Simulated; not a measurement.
# linear Cu chain under tension and compression

Aim: how do moment and conductance of the linear Cu chain follow its length?

Main program and level: unnamed code; DFT PBEsol, plane waves, PAW; relaxation of a chain's period, in the first sound run; inputs show where later runs differ.

**1. The structure**

The cell holds 1 atom: 1 Cu. Cell: a = 7.500 Å, b = 7.500 Å, c = 2.455 Å, α = 90.0°, β = 90.0°, γ = 90.0°. Vacuum lies along a and b. The structure's axis is c.

As a file:

```cif
data_structure
_symmetry_space_group_name_H-M 'P 1'
_symmetry_Int_Tables_number 1
_cell_length_a 7.5000
_cell_length_b 7.5000
_cell_length_c 2.4552
_cell_angle_alpha 90.000
_cell_angle_beta 90.000
_cell_angle_gamma 90.000
_cell_volume 138.10
loop_
_atom_site_label
_atom_site_type_symbol
_atom_site_fract_x
_atom_site_fract_y
_atom_site_fract_z
_atom_site_occupancy
Cu1 Cu 0.50000 0.50000 0.00000 1
```

**2. The relaxed wire**

Band widths follow the bond lengths, so the chain is relaxed first. The atoms and the third cell vector are free; the box across stays fixed as vacuum. Moments are seeded so that a magnetic state can form if it lies lower. A Fermi-Dirac smearing is set since the result may be a metal. The pressure printed is a third of the stress's trace over the whole box, vacuum included; only the stress along the axis is relaxed.

input.yaml reads:

```yaml
crystal:
  lattice:
    - [7.5, 0.0, 0.0]
    - [0.0, 7.5, 0.0]
    - [0.0, 0.0, 2.4552]
  atoms:
    - { symbol: Cu, position: [0.5, 0.5, 0.0], spin: 0.5 }
magnetization:
  spin_polarized: true
kpoints:
  mp_grid: { grid: [1, 1, 33] }
scf:
  occupations: { method: fermi_dirac, width: 0.05 }
hamiltonian:
  xc: pbesol
relax:
  cell: { fix: [a, b, alpha, beta, gamma] }
  max_steps: 60
```

The run is started by

```
dft run input.yaml --threads 4 --pin off --max-ram 8192MiB --backend cpu --events-out ev --progress --plain --runs-dir out
```

Numbers of over 12 decimals in the logs are rounded to 6 here.

What it wrote:

```text
Engine: dft, x86_64-unknown-linux-gnu
Pseudopotentials: kind: paw
Pseudopotential: Cu, paw, valence charge 19, recommended cutoff 420 eV (normal), Cu.paw
Functional definition: PBEsol
  exchange = pbesol_x
  correlation = pbesol_c
Crystal: 1 atoms, lattice volume = 138.105 Å³
Basis set: ecut = 420 eV, 2681 PW (Γ), exchange–correlation on 108×108×36 points (8 copies of the dense FFT grid, shifted against one another)
Bands: 14, of which v1, the nominal top of the filled ones, is band 10 counted from 1 (9 counted from 0)
Symmetry: 16 space group operations
Space group: P4/mmm (ITA 123), of the structure as read, at distance tolerance 5.2e-5 Å
Magnetic group: BNS 123.339 (UNI 999), of the structure as read, at distance tolerance 5.2e-5 Å
k-points: 17 of 33
Non-local potential: Cu, projectors of the file, l = 0: 3, l = 1: 2, l = 2: 3, l = 3: 1
PAW form: soft (Blöchl's): semilocal exchange-correlation on the pseudo side does not see the compensation charge
PAW frozen core: Cu, regenerated for the run's functional, and the local potential with it (the file was generated under x = pbe(κ = 0.804, μ = 0.219515), c = pbe(β = 0.066725))
PAW one-centre angular grid: Cu, 590 points (default); XC on 64 Gauss nodes
Initial density: superposition of atomic densities (neutral atoms: chi_scale 0, normalization atom)
Starting moments: Σ|m| = 0.5 μB on 1 of 1 site
Initial wavefunctions: pseudopotential atomic-orbital guess
Functional: x = pbesol(κ = 0.804, μ = 0.123457), c = pbesol(β = 0.046)
SCF iter   1: F=—  HF=-6586.498395 eV  |F-HF|=—  |Δ(HF+E_count)|=         —  Δρ=2.98e-2 (↑2.98e-2 ↓2.02e-2)  dr2=2.08e0  dr2_m=4.67e-2  M=0.338 μB ∫|m|=0.350 μB  β_m=0.30  ethr=3.10e-3  ⟨swp⟩=5.0  Hψ=2654  notcnv=0
preconditioner: auto → LDOS  [metal: Δε(μ)=0.028 eV  Ē_g=6.009 eV  σ=0.050 eV  W_gap=0.14  n_scr=20 (ndim 8)  ℏωp=10.5 eV  f_vac=0.741  D(μ)=2.71/eV (n_scr^D=20)]
spin=Collinear: LDOS preconditioning applied to the charge; magnetization (m = ρ↑ − ρ↓) channel mixes plain (no charge-response kernel on spin).
SCF iter   2: F=—  HF=-6586.267843 eV  |F-HF|=—  |Δ(HF+E_count)|=   2.31e-1  Δρ=1.74e-2 (↑1.74e-2 ↓5.14e-3)  dr2=2.28e-1  dr2_m=1.39e-1  M=0.175 μB ∫|m|=0.199 μB  β_m=0.30  ethr=3.10e-3  ⟨swp⟩=2.0  Hψ=1058  notcnv=0  defer=6
SCF iter   3: F=—  HF=-6586.260168 eV  |F-HF|=—  |Δ(HF+E_count)|=   7.67e-3  Δρ=1.28e-2 (↑1.28e-2 ↓4.91e-3)  dr2=1.01e-1  dr2_m=9.25e-2  M=0.151 μB ∫|m|=0.172 μB  β_m=0.30  ethr=1.20e-3  ⟨swp⟩=1.0  Hψ=470  notcnv=0  defer=6
SCF iter   4: F=—  HF=-6586.264267 eV  |F-HF|=—  |Δ(HF+E_count)|=   4.10e-3  Δρ=8.75e-3 (↑8.00e-3 ↓8.75e-3)  dr2=6.71e-3  dr2_m=8.73e-2  M=0.111 μB ∫|m|=0.119 μB  β_m=0.30  ethr=5.30e-4  ⟨swp⟩=2.0  Hψ=612  notcnv=0  defer=6
SCF iter   5: F=—  HF=-6586.286966 eV  |F-HF|=—  |Δ(HF+E_count)|=   2.27e-2  Δρ=7.89e-3 (↑6.14e-3 ↓7.89e-3)  dr2=2.95e-3  dr2_m=6.21e-2  M=0.084 μB ∫|m|=0.094 μB  β_m=0.30  ethr=3.53e-5  ⟨swp⟩=2.1  Hψ=816  notcnv=0  defer=6
SCF iter   6: F=—  HF=-6586.290731 eV  |F-HF|=—  |Δ(HF+E_count)|=   3.76e-3  Δρ=6.23e-3 (↑4.62e-3 ↓6.23e-3)  dr2=2.56e-3  dr2_m=3.71e-2  M=0.074 μB ∫|m|=0.083 μB  β_m=0.30  ethr=1.56e-5  ⟨swp⟩=1.8  Hψ=547  notcnv=0  defer=6
SCF iter   7: F=—  HF=-6586.292960 eV  |F-HF|=—  |Δ(HF+E_count)|=   2.23e-3  Δρ=4.27e-3 (↑4.27e-3 ↓2.59e-3)  dr2=2.73e-3  dr2_m=1.49e-2  M=0.085 μB ∫|m|=0.091 μB  β_m=0.30  ethr=1.35e-5  ⟨swp⟩=2.0  Hψ=791  notcnv=0  defer=6
SCF iter   8: F=—  HF=-6586.293643 eV  |F-HF|=—  |Δ(HF+E_count)|=   6.83e-4  Δρ=3.59e-3 (↑2.94e-3 ↓3.59e-3)  dr2=3.96e-4  dr2_m=1.35e-2  M=0.065 μB ∫|m|=0.072 μB  β_m=0.30  ethr=1.35e-5  ⟨swp⟩=2.0  Hψ=669  notcnv=0  defer=6
SCF iter   9: F=—  HF=-6586.294346 eV  |F-HF|=—  |Δ(HF+E_count)|=   7.03e-4  Δρ=2.77e-3 (↑2.34e-3 ↓2.77e-3)  dr2=1.84e-4  dr2_m=8.26e-3  M=0.060 μB ∫|m|=0.066 μB  β_m=0.30  ethr=2.08e-6  ⟨swp⟩=1.9  Hψ=663  notcnv=0  defer=7
Mixer restart at iter 9: flushing history
spin-set hold released at iteration 9 (site moments contracting): the magnetisation degrees of freedom join the quasi-Newton model from the next iteration; the mixer history was flushed
SCF iter  10: F=—  HF=-6586.294793 eV  |F-HF|=—  |Δ(HF+E_count)|=   4.47e-4  Δρ=2.23e-3 (↑1.88e-3 ↓2.23e-3)  dr2=1.35e-4  dr2_m=5.34e-3  M=0.055 μB ∫|m|=0.061 μB  β_m=0.52  ethr=9.66e-7  ⟨swp⟩=1.9  Hψ=647  notcnv=0  defer=7
SCF iter  11: F=—  HF=-6586.295678 eV  |F-HF|=—  |Δ(HF+E_count)|=   8.85e-4  Δρ=9.13e-4 (↑5.33e-4 ↓9.13e-4)  dr2=1.52e-4  dr2_m=6.60e-4  M=0.031 μB ∫|m|=0.035 μB  β_m=0.64  ethr=7.09e-7  ⟨swp⟩=2.2  Hψ=880  notcnv=0  defer=7
SCF iter  12: F=—  HF=-6586.295817 eV  |F-HF|=—  |Δ(HF+E_count)|=   1.39e-4  Δρ=4.28e-4 (↑4.28e-4 ↓9.78e-5)  dr2=9.40e-5  dr2_m=7.95e-5  M=0.018 μB ∫|m|=0.020 μB  β_m=0.59  ethr=7.09e-7  ⟨swp⟩=2.0  Hψ=689  notcnv=0  defer=7
SCF iter  13: F=—  HF=-6586.295859 eV  |F-HF|=—  |Δ(HF+E_count)|=   4.17e-5  Δρ=2.06e-4 (↑2.06e-4 ↓1.38e-4)  dr2=3.79e-6  dr2_m=3.71e-5  M=0.013 μB ∫|m|=0.014 μB  β_m=0.80  ethr=4.95e-7  ⟨swp⟩=1.9  Hψ=652  notcnv=0  defer=7
SCF iter  14: F=—  HF=-6586.295901 eV  |F-HF|=—  |Δ(HF+E_count)|=   4.27e-5  Δρ=1.55e-4 (↑1.41e-4 ↓1.55e-4)  dr2=7.79e-5  dr2_m=1.35e-7  M=0.000 μB ∫|m|=0.000 μB  β_m=0.80  ethr=1.99e-8  ⟨swp⟩=2.2  Hψ=939  notcnv=0  defer=7
SCF iter  15: F=—  HF=-6586.295892 eV  |F-HF|=—  |Δ(HF+E_count)|=   9.34e-6  Δρ=2.01e-5 (↑2.01e-5 ↓4.66e-6)  dr2=6.51e-7  dr2_m=9.61e-8  M=0.001 μB ∫|m|=0.001 μB  β_m=0.87  ethr=1.99e-8  ⟨swp⟩=2.0  Hψ=782  notcnv=0  defer=7
SCF iter  16: F=—  HF=-6586.295893 eV  |F-HF|=—  |Δ(HF+E_count)|=   4.64e-7  Δρ=1.01e-5 (↑4.82e-6 ↓1.01e-5)  dr2=2.38e-8  dr2_m=6.91e-8  M=0.000 μB ∫|m|=0.001 μB  β_m=0.93  ethr=5.26e-10  ⟨swp⟩=2.1  Hψ=1613  notcnv=0
SCF iter  17: F=—  HF=-6586.295893 eV  |F-HF|=—  |Δ(HF+E_count)|=   4.42e-8  Δρ=2.36e-6 (↑2.36e-6 ↓1.29e-6)  dr2=1.14e-9  dr2_m=4.19e-9  M=0.000 μB ∫|m|=0.000 μB  β_m=0.97  ethr=1.25e-10  ⟨swp⟩=3.4  Hψ=1285  notcnv=0
SCF iter  18: F=—  HF=-6586.295893 eV  |F-HF|=—  |Δ(HF+E_count)|=   2.07e-9  Δρ=9.56e-7 (↑9.56e-7 ↓2.21e-7)  dr2=5.11e-10  dr2_m=4.29e-10  M=0.000 μB ∫|m|=0.000 μB  β_m=0.98  ethr=5.98e-12  ⟨swp⟩=2.9  Hψ=1040  notcnv=0
SCF iter  19: F=-6586.295893 eV  HF=-6586.295893 eV  |F-HF|=1.27e-11  |Δ(HF+E_count)|=  1.68e-10  Δρ=1.31e-7 (↑1.31e-7 ↓2.55e-8)  dr2=2.02e-11  dr2_m=3.99e-12  M=0.000 μB ∫|m|=0.000 μB  ethr=2.69e-12  ⟨swp⟩=2.1  Hψ=939  notcnv=0
[...]
iter 11 did not close the SCF: its close was put off for a magnetic moment that had not settled (scf_convergence_deferred on its scf_iter line)
SCF iter  11: F=-6586.390887 eV  HF=-6586.390887 eV  |F-HF|=3.77e-10  |Δ(HF+E_count)|=   2.48e-8  Δρ=2.10e-6 (↑1.91e-6 ↓2.10e-6)  dr2=9.12e-10  dr2_m=4.49e-9  M=0.000 μB ∫|m|=0.000 μB  β_m=0.90  ethr=7.02e-11  ⟨swp⟩=2.1  Hψ=1749  notcnv=0
iter 12 did not close the SCF: its close was put off for a magnetic moment that had not settled (scf_convergence_deferred on its scf_iter line)
SCF iter  12: F=-6586.390887 eV  HF=-6586.390887 eV  |F-HF|=5.46e-12  |Δ(HF+E_count)|=   6.90e-9  Δρ=4.94e-7 (↑2.86e-7 ↓4.94e-7)  dr2=6.31e-11  dr2_m=1.64e-10  M=0.000 μB ∫|m|=0.000 μB  β_m=0.95  ethr=4.80e-12  ⟨swp⟩=1.8  Hψ=1689  notcnv=0
SCF iter  13: F=-6586.390887 eV  HF=-6586.390887 eV  |F-HF|=5.46e-12  |Δ(HF+E_count)|=  2.75e-10  Δρ=5.55e-8 (↑5.55e-8 ↓2.52e-8)  dr2=1.40e-12  dr2_m=1.73e-12  M=0.000 μB ∫|m|=0.000 μB  ethr=1.00e-12  ⟨swp⟩=1.6  Hψ=1457  notcnv=0
the starting moments were not kept: the SCF closed with an absolute magnetisation of 9.3e-6 μB, where they sum to 0.5 μB in size (1 site). That is at most 0.1 of that sum. Measured as dr2_m measures the in/out step, that magnetisation stands 2.2e-10 eV from none, at or under the dr2_threshold of 1.0e-7 eV: it is no larger than a step whose dr2_m would equal this threshold.
SCF 3 converged in 13 iterations: F = -6586.390887 eV  dr2 = 1.40e-12
relax step   3: F+E_penalty+E_count = -6586.39088676 eV  Δ(F+E_penalty+E_count) = -4.379e-2 eV  max|allowed force component| = 0.000e0 eV/Å  Δτ_max = 0.0000 Å  P = -0.102 GPa  Ω = 127.337 Å³  energy of the carried Pulay correction = +8.882e-4 eV  fix = [a, b, alpha, beta, gamma]  reactions: a -0.096, b -0.096 GPa  (13 SCF iters, dr2 threshold 1.00e-7 eV, accepted)
[...]
relax step   4: F+E_penalty+E_count = -6586.39103992 eV  Δ(F+E_penalty+E_count) = -1.532e-4 eV  max|allowed force component| = 0.000e0 eV/Å  Δτ_max = 0.0000 Å  P = -0.050 GPa  Ω = 126.860 Å³  energy of the carried Pulay correction = +9.285e-4 eV  fix = [a, b, alpha, beta, gamma]  reactions: a -0.096, b -0.096 GPa  (10 SCF iters, dr2 threshold 3.30e-8 eV, accepted)
Basis set: ecut = 420 eV, 2479 PW (Γ), exchange–correlation on 108×108×32 points (8 copies of the dense FFT grid, shifted against one another)
Initial wavefunctions: pseudopotential atomic-orbital guess (no wavefunctions were taken with the density)
iter 1 solved again at ethr=2.23e-7 eV; its pass at ethr=3.10e-3 eV (dr2=4.24e-5 eV) is discarded
SCF iter   1: F=—  HF=-6586.390095 eV  |F-HF|=—  |Δ(HF+E_count)|=         —  Δρ=5.09e-5 (↑5.09e-5 ↓5.09e-5)  dr2=1.97e-6  dr2_m=6.58e-12  M=-0.000 μB ∫|m|=0.000 μB  β_m=0.30  ethr=2.23e-7  ⟨swp⟩=3.4  Hψ=3990  notcnv=0
preconditioner: auto → LDOS  [metal: Δε(μ)=0.108 eV  Ē_g=7.234 eV  σ=0.050 eV  W_gap=0.48  n_scr=20 (ndim 8)  ℏωp=10.9 eV  f_vac=0.756  D(μ)=1.80/eV (n_scr^D=8)]
spin=Collinear: LDOS preconditioning applied to the charge; magnetization (m = ρ↑ − ρ↓) channel mixes plain (no charge-response kernel on spin).
SCF iter   2: F=—  HF=-6586.390098 eV  |F-HF|=—  |Δ(HF+E_count)|=   3.09e-6  Δρ=7.51e-5 (↑7.51e-5 ↓7.51e-5)  dr2=1.61e-5  dr2_m=4.43e-12  M=-0.000 μB ∫|m|=0.000 μB  β_m=0.30  ethr=1.04e-8  ⟨swp⟩=2.0  Hψ=762  notcnv=0
SCF iter   3: F=—  HF=-6586.390099 eV  |F-HF|=—  |Δ(HF+E_count)|=   1.84e-7  Δρ=5.36e-5 (↑5.36e-5 ↓5.36e-5)  dr2=8.79e-6  dr2_m=2.85e-12  M=-0.000 μB ∫|m|=0.000 μB  β_m=0.65  ethr=1.04e-8  ⟨swp⟩=1.6  Hψ=600  notcnv=0
SCF iter   4: F=—  HF=-6586.390099 eV  |F-HF|=—  |Δ(HF+E_count)|=   1.12e-8  Δρ=1.84e-5 (↑1.84e-5 ↓1.84e-5)  dr2=1.46e-6  dr2_m=2.35e-13  M=-0.000 μB ∫|m|=0.000 μB  β_m=0.62  ethr=1.04e-8  ⟨swp⟩=1.6  Hψ=552  notcnv=0
SCF iter   5: F=—  HF=-6586.390099 eV  |F-HF|=—  |Δ(HF+E_count)|=   3.20e-7  Δρ=1.13e-6 (↑1.12e-6 ↓1.13e-6)  dr2=3.48e-9  dr2_m=1.05e-13  M=-0.000 μB ∫|m|=0.000 μB  β_m=0.77  ethr=7.66e-9  ⟨swp⟩=2.5  Hψ=704  notcnv=0
SCF iter   6: F=—  HF=-6586.390099 eV  |F-HF|=—  |Δ(HF+E_count)|=   1.06e-8  Δρ=4.57e-7 (↑4.57e-7 ↓4.46e-7)  dr2=4.56e-10  dr2_m=8.98e-14  M=-0.000 μB ∫|m|=0.000 μB  β_m=0.88  ethr=1.83e-11  ⟨swp⟩=2.0  Hψ=652  notcnv=0
SCF iter   7: F=—  HF=-6586.390099 eV  |F-HF|=—  |Δ(HF+E_count)|=   2.71e-8  Δρ=8.78e-8 (↑8.78e-8 ↓7.53e-8)  dr2=1.66e-11  dr2_m=8.13e-14  M=-0.000 μB ∫|m|=0.000 μB  β_m=0.92  ethr=2.40e-12  ⟨swp⟩=2.2  Hψ=622  notcnv=0
SCF iter   8: F=-6586.390099 eV  HF=-6586.390099 eV  |F-HF|=5.46e-12  |Δ(HF+E_count)|=  7.28e-12  Δρ=1.31e-8 (↑6.01e-9 ↓1.31e-8)  dr2=1.21e-13  dr2_m=7.19e-14  M=-0.000 μB ∫|m|=0.000 μB  ethr=1.00e-12  ⟨swp⟩=4.9  Hψ=1644  notcnv=0
the starting moments were not kept: the SCF closed with an absolute magnetisation of 2.2e-6 μB, where they sum to 0.5 μB in size (1 site). That is at most 0.1 of that sum.
SCF 5 converged in 8 iterations: F = -6586.390099 eV  dr2 = 1.21e-13
relax step   5: F+E_penalty+E_count = -6586.39009895 eV  Δ(F+E_penalty+E_count) = +9.410e-4 eV  max|allowed force component| = 0.000e0 eV/Å  Δτ_max = 0.0000 Å  P = -0.051 GPa  Ω = 126.860 Å³  fix = [a, b, alpha, beta, gamma]  reactions: a -0.094, b -0.094 GPa  stress off target by 3.57e-2 GPa on what of the cell is left free  SCF on the basis re-selected at this cell (its energy is not comparable with the rows above)  (8 SCF iters)
basis re-selected at this cell: Δ(F+E_penalty+E_count) = +9.410e-4 eV, ΔP = -0.000 GPa vs the last step (what re-selecting the basis moved, of the pressure what is left beyond the Pulay correction that the steps carried, after the strain that the cell walked since its last selection, with what the two solves' SCF thresholds leave and, on support functions, any second-order correction that the steps lacked; it is no measure of the basis error at this ecutwfc). The dense FFT grid was sized anew with the basis: this SCF ran on 54×54×16 points, the steps before it on 54×54×18, so part of this shift can come from that change (see relax.cell in the input reference). [rest of the remark cut]
SCF converged after 8 iterations
Magnetization: -0.0000 μB (9.5000 up, 9.5000 down)
Absolute magnetization: 0.0000 μB (∫|ρ↑−ρ↓|, with the PAW one-centre terms)
Spin contamination: 0.0000 ħ² per cell (⟨S²⟩ above its minimum at these occupations)
Per-site moments (μB) at R_I (Å): [(-2.129745744863902e-6, 0.930308)]
Free energy (F): -6586.390099 eV
Harris-Foulkes:  -6586.390099 eV  (|F-HF|=5.46e-12)
Internal energy: -6586.374396 eV  (E = F + TS)
E sigma→0 (E₀):  -6586.382248 eV
Entropy (-TS):   -0.015703 eV (-15.703 meV/atom)
Fermi energy:    -3.296299 eV
--- Per-component energies (eV) ---
  E_band       = -702.309087
  E_kinetic    = 300.417060
  E_local      = -9272.959411  (includes V_loc(G=0)·N_el)
  E_nonlocal   = 403.066896
  E_hartree    = 4222.977950
  E_xc         = -85.077187
  E_vxc        = -110.051244  (∫ρ·V_xc dr)
  E_paw        = -1636.765316  (= ΣΔE_a)
  E_vpaw       = -468.738582  (= ΣTr[D̂ρ^β])
  E_aug_tail   = 0.000258  (compensation charges beyond the density's cutoff)
  E_ewald      = -518.240848
  E_core_change = 0.206202  (= ΣΔE_core)
  E_smearing   = -0.015703  (= −TS)
  E_closure    = 0.000000  (closes the sum)
  Σ components = -6586.390099   (vs F -6586.390099, Δ=0.00e0)
--- Forces (eV/Å), atoms counted from 1 ---
  atom   1  Cu     0.00000000     0.00000000     0.00000000
  max |Σ_I F_I| component: 1.51e-28 eV/Å
--- Stress (GPa, compression-positive) ---
       -0.094046       0.000000       0.000000
        0.000000      -0.094046       0.000000
        0.000000       0.000000       0.035717
  P = ⅓ Tr σ = -0.0508 GPa (-0.508 kbar)
--- Relaxed structure (4 steps of the walk, 4 accepted, 1 SCFs on fresh bases) ---
  F+E_penalty+E_count = -6586.39009895 eV   max|allowed force component| = 0.000e0 eV/Å   (the final SCF, on the basis selected at the relaxed cell)
  cell:  # Å, volume = 126.8602 Å³
    - [7.5, 0.0, 0.0]
    - [0.0, 7.5, 0.0]
    - [0.0, 0.0, 2.255292]
  atoms:
    - { symbol: Cu, position: [0.5, 0.5, 0.0] }
```

Wall time 25 s (4 threads of Intel Xeon Platinum 8488C (Sapphire Rapids), shared host); peak memory 0.47 GiB.

Relaxation path:

```
step  energy less that of the first step (eV)  largest force component (eV/Å)  pressure (GPa)  volume (Å³)
   1                                   0.0000                          0.0000           -0.84       138.10
   2                                  -0.0512                          0.0000           -0.65       134.15
   3                                  -0.0950                          0.0000           -0.10       127.34
   4                                  -0.0951                          0.0000           -0.05       126.86
  5*                                  -0.0942                          0.0000           -0.05       126.86
```

Relaxation steps marked * repeat the geometry before them on a plane-wave basis chosen anew for their cell, so energy and pressure can jump there.

```
cell as run  before  after  change
      c (Å)   2.455  2.255  -8.1 %
```

Final coordinates:

```xyz
1
Lattice="7.5000 0.0000 0.0000 0.0000 7.5000 0.0000 0.0000 0.0000 2.2553" Properties=species:S:1:pos:R:3
Cu    3.7500    3.7500    0.0000
```

Numbers from this step:

- energy at zero smearing: -6586.3822 eV
- cell length along the wire: 2.255 Å

The cell's length comes to 2.255 Å with no moment.

(Continued in part 2 of 3.)

[Logs are printed without paths, hosts, clocks, repeated set-up lines and the standing remarks that a program may print on its own settings, such as how far it seeks lower states.]

[Hosts, paths, dates, database ids (printed as entryN), source tags and the programs' standing remarks are cut or masked in the printed files.]
